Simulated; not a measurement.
Records of electronic-structure calculations.

## Structural relaxation of AlN(10-10)/Si(110) interface (282 atoms)

The cell holds 282 atoms: 96 Al, 96 N and 90 Si. Cell: a = 16.739 Å, b = 11.521 Å, c = 30.895 Å, α = 90.0°, β = 90.0°, γ = 103.3°. It derives from AlN and Si. wurtzite AlN(10-10), 4 repeat layers, 12 surface cells, strained +2.46 and -1.93 %; diamond-structure Si(110), 5 layers, 9 cells, +0.00 and +0.00 %; outer planes 2.25 A apart, 12 A of vacuum above, displaced by a Gaussian of 0.02 A; then relaxed. Regions: AlN, 192 atoms (96 Al and 96 N); Si, 90 atoms (90 Si). Vacuum lies along c.

| Property | Result |
| --- | --- |
| method | Kohn-Sham DFT, PBE, PAW (set soft_2), plane waves |
| program | unnamed code |
| settings of one run | cutoff 420 eV, 1×1×1 k-mesh, Gaussian occupations, smearing width 0.05 eV, threads 4, repeats 1×1×1, PAW set soft 2 |
| cost | 3 runs, 1.8 h in all on 4 threads of Arm Neoverse V2, shared host (the runs of this entry) |
| notes | One k-point samples the zone, so gaps and level spacings can miss the band edges. The program’s warnings: xc potential rough in thin density. The host structure and its lattice constant were typed by rule, without a check against the phase diagram. The main run has no spin polarisation, so any moments at edges, vacancies or dangling bonds can’t form in it. |
| energy change in the relaxation | -85.01 meV/atom |
| r.m.s. displacement | 0.3684 Å |
| largest displacement | 1.652 Å |
| free energy per atom | -517.2963 eV/atom |
| r.m.s. force component | 0.01182 eV/Å |
| spacing of highest filled and lowest empty level | 0.3609 eV |
| wall time of the 3 DFT runs | 1.8 h |

Relaxation lowers the energy by 85.0 meV/atom and moves atoms by 0.37 Å r.m.s.; the r.m.s. force component goes from 0.70 to 0.012 eV/Å. The relaxation stopped at its limit, so this isn't yet a minimum. From the first step to the last the energy fell by 23.972 eV, and the largest move was 1.65 Å (Si241).

[Hosts, paths, dates, database ids (printed as entryN), source tags and the programs' standing remarks are cut or masked in the printed files.]
